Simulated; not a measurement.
# Simulated STM of Pb(511), part 2 of 2

Wanted: filled- and empty-state images of Pb(511).

Plane-wave DFT, PBE-D3(BJ), built-in PAW (the session's first sound run).

So far, work function, upper face (eV): step 2 (relaxation) 3.72; step 3 (images and spectra) 3.71.

## Step 4: Varying the input

A run with a changed input: it repeats the earlier run that gave the images with kpoints.mp_grid.grid from [18, 8, 1] to [5, 2, 1]; its output block differs too.

Input file input.yaml:

```yaml
crystal:
  lattice:
    - [3.50017857, -1.0e-09, 0.0]
    - [-1.7500892825, 9.0937306705, 0.0]
    - [0.0, 0.0, 25.5736514975]
  atoms:
    - { symbol: Pb, position: [0.555555555, 0.11111111, 0.3323733414] }
    - { symbol: Pb, position: [0.74074074, 0.48148148, 0.36962371] }
    - { symbol: Pb, position: [0.925925925, 0.85185185, 0.4068740786] }
    - { symbol: Pb, position: [0.1134859137, 0.2211496371, 0.44066348] }
    - { symbol: Pb, position: [0.2907393282, 0.5838294538, 0.4805442055] }
    - { symbol: Pb, position: [0.4820623363, 0.9565060258, 0.5199437705] }
    - { symbol: Pb, position: [0.6625729865, 0.3210140941, 0.5564258687] }
    - { symbol: Pb, position: [0.8520392967, 0.6865558868, 0.5957527824] }
    - { symbol: Pb, position: [0.031756612, 0.0647703705, 0.6294200851] }
    - { symbol: Pb, position: [0.2205102843, 0.4244225984, 0.6627148164] }
kpoints:
  mp_grid: { grid: [5, 2, 1] }
hamiltonian:
  xc: pbe
  dispersion: d3bj
scf:
  occupations: { method: fermi_dirac, width: 0.05 }
  convergence: { dr2_threshold: 1.0e-09 }
  n_extra_bands: 22
efield:
  axis: 3
  dipole_correction: true
  ramp_position: 0.97
  ramp_width: 0.06
output:
  band_densities: [{ e_range: [-0.4, 0] }, { e_range: [0, 0.4] }]
  write_potential: true
  write_density: true
  volumetric_format: npy
```

Launch:

```
$ dft run input.yaml --threads 4 --pin off --max-ram 6144MiB --backend cpu --events-out ev --progress --plain --runs-dir out
```

The job ended after 13 s (4 threads of Intel Xeon Platinum 8488C (Sapphire Rapids), shared host; peak memory 1.8 GiB).

```tsv
quantity	this run	earlier run	difference
work function, upper face (eV)	3.674	3.714	-0.040
dipole along the normal (e·Å)	-0.001468	-0.002222	7.5e-4
decay constant at -0.4 V (Å⁻¹)	1.066	1.060	0.0059
corrugation at -0.4 V, setpoint from 3.5 Å (Å)	1.202	1.129	0.073
decay constant at +0.4 V (Å⁻¹)	1.016	1.029	-0.013
corrugation at +0.4 V, setpoint from 3.5 Å (Å)	1.382	1.256	0.13
```

What moves beyond 0.01 in its unit (for the dipole 0.5 % and 5e-5 e·Å, for corrugations under 0.1 Å a tenth of their size): dipole along the normal (+0.000754 e·Å), corrugation at +0.4 V, setpoint from 3.5 Å (+0.126 Å), corrugation at -0.4 V, setpoint from 3.5 Å (+0.0734 Å), work function, upper face (-0.0396 eV) and decay constant at +0.4 V (-0.0132 Å⁻¹).

The change shows in the results, which are not taken further.

## Step 5: A changed input: kpoints.mp_grid.shift = [0.5, 0.5, 0.0]

Another changed input: it repeats the earlier run that gave the images with kpoints.mp_grid.shift to [0.5, 0.5, 0.0]; its output block differs too.

input.yaml, as its differences from that of step 4:

```diff
@@ -17,3 +17,3 @@
 kpoints:
-  mp_grid: { grid: [5, 2, 1] }
+  mp_grid: { grid: [18, 8, 1], shift: [0.5, 0.5, 0.0] }
 hamiltonian:
```

It took 2.4 min on 4 threads; peak memory 5.5 GiB; 9.4 min of CPU time.

This step gave:

| Item | Value |
| --- | --- |
| energy at zero smearing | -119065.7383 eV |
| work function, upper face | 3.727 eV |
| dipole along the normal | -0.002317 e·Å |

Tip height over the top atom over a1 and a2. Constant current at the density 2.932e-05 e/Å^3, sample bias -0.4 V.

Values in Å, 12 rows by 16 columns, each cell a mean:
```
3.08 3.08 3.07 3.07 3.06 3.05 3.04 3.04 3.04 3.04 3.05 3.06 3.07 3.07 3.08 3.08
2.93 2.93 2.92 2.92 2.91 2.90 2.90 2.90 2.90 2.90 2.91 2.92 2.92 2.93 2.93 2.93
2.80 2.80 2.80 2.80 2.80 2.80 2.80 2.80 2.80 2.80 2.80 2.80 2.80 2.80 2.80 2.80
2.95 2.96 2.97 2.98 2.99 3.00 3.00 2.99 2.98 2.97 2.96 2.95 2.94 2.93 2.93 2.94
3.37 3.39 3.41 3.42 3.43 3.44 3.43 3.43 3.41 3.39 3.37 3.36 3.34 3.34 3.34 3.35
3.73 3.74 3.76 3.77 3.78 3.78 3.77 3.76 3.74 3.72 3.70 3.69 3.68 3.68 3.69 3.71
3.90 3.91 3.92 3.93 3.93 3.92 3.91 3.90 3.88 3.86 3.85 3.84 3.84 3.85 3.86 3.88
3.87 3.88 3.89 3.89 3.89 3.88 3.87 3.85 3.84 3.82 3.81 3.81 3.81 3.82 3.84 3.86
3.69 3.70 3.70 3.70 3.70 3.68 3.67 3.65 3.64 3.63 3.62 3.63 3.64 3.65 3.67 3.68
3.43 3.43 3.43 3.43 3.42 3.41 3.39 3.38 3.37 3.36 3.36 3.37 3.38 3.39 3.41 3.42
3.24 3.24 3.24 3.23 3.22 3.21 3.20 3.19 3.18 3.18 3.19 3.19 3.21 3.22 3.23 3.24
3.15 3.15 3.15 3.14 3.13 3.12 3.11 3.11 3.10 3.11 3.11 3.12 3.13 3.14 3.15 3.15
```
Columns: a1 from 0 to 0.958; rows upwards: a2 from 0 to 0.984.

Tip height over the top atom over a1 and a2. Constant current at the density 4.644e-05 e/Å^3, sample bias +0.4 V.

Ten even steps from '0' (2.67 Å) to '9' (3.93 Å):
```
333333333333333333333333
333333222222222223333333
222222111111111112222222
111000000000000000111111
000000000000000000000000
000000000000000000000000
222222222222222222211111
444444444444444444444444
666666666666666666666666
777888888888777777777777
889999999999888888888888
999999999999999999999999
999999999999999999999999
999999999999999999999999
999999999988888888888888
888888888887777777777788
777777777666666666666677
666666655555555555555556
555555555555544455555555
444444444444444444444444
444444444444444444444444
444444333333333333344444
```
Columns: a1 from 0 to 0.958; rows upwards: a2 from 0 to 0.984.

```tsv
quantity	this run	earlier run	difference
work function, upper face (eV)	3.727	3.714	0.013
dipole along the normal (e·Å)	-0.002317	-0.002222	-9.5e-5
decay constant at -0.4 V (Å⁻¹)	1.060	1.060	-3.1e-4
corrugation at -0.4 V, setpoint from 3.5 Å (Å)	1.167	1.129	0.038
decay constant at +0.4 V (Å⁻¹)	1.029	1.029	4.0e-4
corrugation at +0.4 V, setpoint from 3.5 Å (Å)	1.257	1.256	9.3e-4
```

What moves beyond 0.01 in its unit (for the dipole 0.5 % and 5e-5 e·Å, for corrugations under 0.1 Å a tenth of their size): corrugation at -0.4 V, setpoint from 3.5 Å (+0.0385 Å), dipole along the normal (-9.48e-05 e·Å) and work function, upper face (+0.0134 eV).

## Step 6: Results

```yaml
work_function: 3.71 eV
filled_states_sample_bias_minus_0p05_v_setpoint_the_mean_density_at_3p5_a: corrugation 0.94 Å, highest over Pb
filled_states_sample_bias_minus_0p4_v_setpoint_the_mean_density_at_3p5_a: corrugation 1.1 Å, highest over Pb
filled_states_sample_bias_minus_1p2_v_setpoint_the_mean_density_at_3p5_a: corrugation 1.3 Å, highest over Pb
empty_states_sample_bias_plus_0p05_v_setpoint_the_mean_density_at_3p5_a: corrugation 1.1 Å, highest over Pb
empty_states_sample_bias_plus_0p4_v_setpoint_the_mean_density_at_3p5_a: corrugation 1.3 Å, highest over Pb
empty_states_sample_bias_plus_1p2_v_setpoint_the_mean_density_at_3p5_a: corrugation 1.3 Å, highest over Pb
```

What this shows: The bright spots lie over Pb in the filled states and over Pb in the empty states, with corrugations from 0.94 to 1.3 Å. Between 3 and 5 Å the density falls as exp(−2κz) with κ from 0.97 to 1.10 Å⁻¹, so the current drops by a factor of 7.0 to 9.0 per ångström. On this stepped face the corrugation is mostly the profile of the step. Windows of 0.1 eV or less hold few states of the mesh, so their images are sensitive to sampling. The Tersoff-Hamann model takes an s-wave tip and leaves out forces between tip and sample. The in-plane cell was held at the value typed in, not relaxed. Spin-orbit coupling is left out, which matters for the bands of elements this heavy.

[Logs are printed without paths, hosts, clocks, repeated set-up lines and the standing remarks that a program may print on its own settings, such as how far it seeks lower states.]

[Hosts, paths, dates, database ids (printed as entryN), source tags and the programs' standing remarks are cut or masked in the printed files.]
